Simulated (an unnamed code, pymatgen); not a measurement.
# What does CdNi2N2 look like in a diffractometer?

Space group I4/mmm (no. 139), a = 3.7801 Å, c = 9.1813 Å.

```
site  atom    x  y       z
  2a    Cd    0  0       0
  4d    Ni  1/2  0     1/4
  4e     N    0  0  0.2329
```

A made-up structure: cell and coordinates come from a PBEsol relaxation of a made-up starting structure.

Q: Which lines appear with Co Kα1 X-rays, λ = 1.78896 Å between 0° and 145°, and how strong are they (the 25 strongest lines; isotropic B of 0.75 Å² (Cd), 1.25 Å² (Ni) and 1.74 Å² (N))?

```tsv
2θ (°)	d (Å)	I	hkl
22.472	4.5907	7.6	002
29.654	3.4954	97.5	101
44.179	2.3786	26.4	103
45.566	2.3099	100.0	112
45.871	2.2953	36.1	004
56.493	1.8900	36.8	200
65.098	1.6625	18.4	211
65.579	1.6517	10.3	105
74.383	1.4798	10.5	213
75.622	1.4590	26.7	204
84.025	1.3364	9.8	220
84.684	1.3280	14.8	116
91.541	1.2483	3.5	301
91.978	1.2437	7.8	215
101.293	1.1568	20.2	312
101.516	1.1549	13.0	224
102.410	1.1477	3.1	008
118.349	1.0416	5.9	321
118.847	1.0389	3.3	305
119.347	1.0363	4.8	217
128.807	0.9918	5.9	323
130.511	0.9849	3.9	109
131.518	0.9810	13.1	208
142.357	0.9450	8.3	400
143.444	0.9420	27.1	316
```

The strongest lines are 112 at 45.57°, 101 at 29.65° and 200 at 56.49°. These are simulated lines (pymatgen; kinematic powder X-ray diffraction, neutral independent atoms without anomalous dispersion, Lorentz-polarisation factor of an unpolarised beam without monochromator).

Intensity goes as |F|² × multiplicity × Lorentz-polarisation factor, with F = Σ f exp(−B s²) × Σ exp 2πi(hx + ky + lz) over the elements, s = sin θ/λ (f in electrons):

| hkl | s (Å⁻¹) | Cd: f·T × phase sum | Ni: f·T × phase sum | N: f·T × phase sum | abs F | m | LP | I |
| --- | --- | --- | --- | --- | --- | --- | --- | --- |
| 112 | 0.216 | 36.66 × (2.00) | 20.35 × (4.00) | 3.97 × (-3.91) | 139.2 | 8 | 10.8 | 100.0 |
| 103 | 0.210 | 37.09 × (2.00) | 20.63 × (0.00) | 4.08 × (-1.27) | 69.0 | 8 | 11.6 | 26.4 |
| 211 | 0.301 | 30.98 × (2.00) | 16.64 × (0.00) | 2.74 × (0.43) | 63.1 | 16 | 4.8 | 18.4 |

For 112, |F| is 82 % of what all atoms in phase would give; for 211 it is 45 %.

Run times and hardware (CdNi2N2), all on 4 threads of Arm Neoverse V2, shared host:

| program | run | level | atoms | k-mesh | cutoff | wall time |
| --- | --- | --- | --- | --- | --- | --- |
| pymatgen | X-ray powder pattern | – | – | – | – | 1.1 s |
| unnamed code | cell relaxation | PBEsol, spin-polarised | 5 | 11×11×11 | 420 eV | 2.4 min |

[Logs are printed without paths, hosts, clocks, repeated set-up lines and the standing remarks that a program may print on its own settings, such as how far it seeks lower states.]

[A formula made up here can match a known compound.]
